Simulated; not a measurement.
# Calculated records

```
! title: ZrSeS monolayer, Janus: relaxing the cell for a phonon run
! method: DFT LDA, scalar-relativistic, plane waves, PAW
! program: unnamed code
! settings of one run: cutoff 420 eV, 12×12×1 k-mesh, fixed occupations
! cost: 4 runs, 41 s in all on 8 threads of Arm Neoverse V1, shared host (the runs of this entry)
! notes: Values taken over the cell’s volume include its vacuum. The program’s warnings: xc potential rough in thin density. The starting cell was built on a prototype and not taken from a measurement.
! space group after relaxation (within 0.01 Å): P3m1
! lattice constant a: 3.656 Å
! lattice constant b: 3.656 Å
! area per atom: 3.86 Å²
! gap on the k-mesh: 0.504 eV
CELL_PARAMETERS angstrom
3.65614 0.00000 0.00000
-1.82807 3.16631 0.00000
0.00000 0.00000 30.00000
ATOMIC_POSITIONS crystal
Zr 0.00000 0.00000 0.33490
S 0.33333 0.66667 0.38099
Se 0.66667 0.33333 0.28077
```

[Logs are printed without paths, hosts, clocks, repeated set-up lines and the standing remarks that a program may print on its own settings, such as how far it seeks lower states.]

[Hosts, paths, dates, database ids (printed as entryN), source tags and the programs' standing remarks are cut or masked in the printed files.]
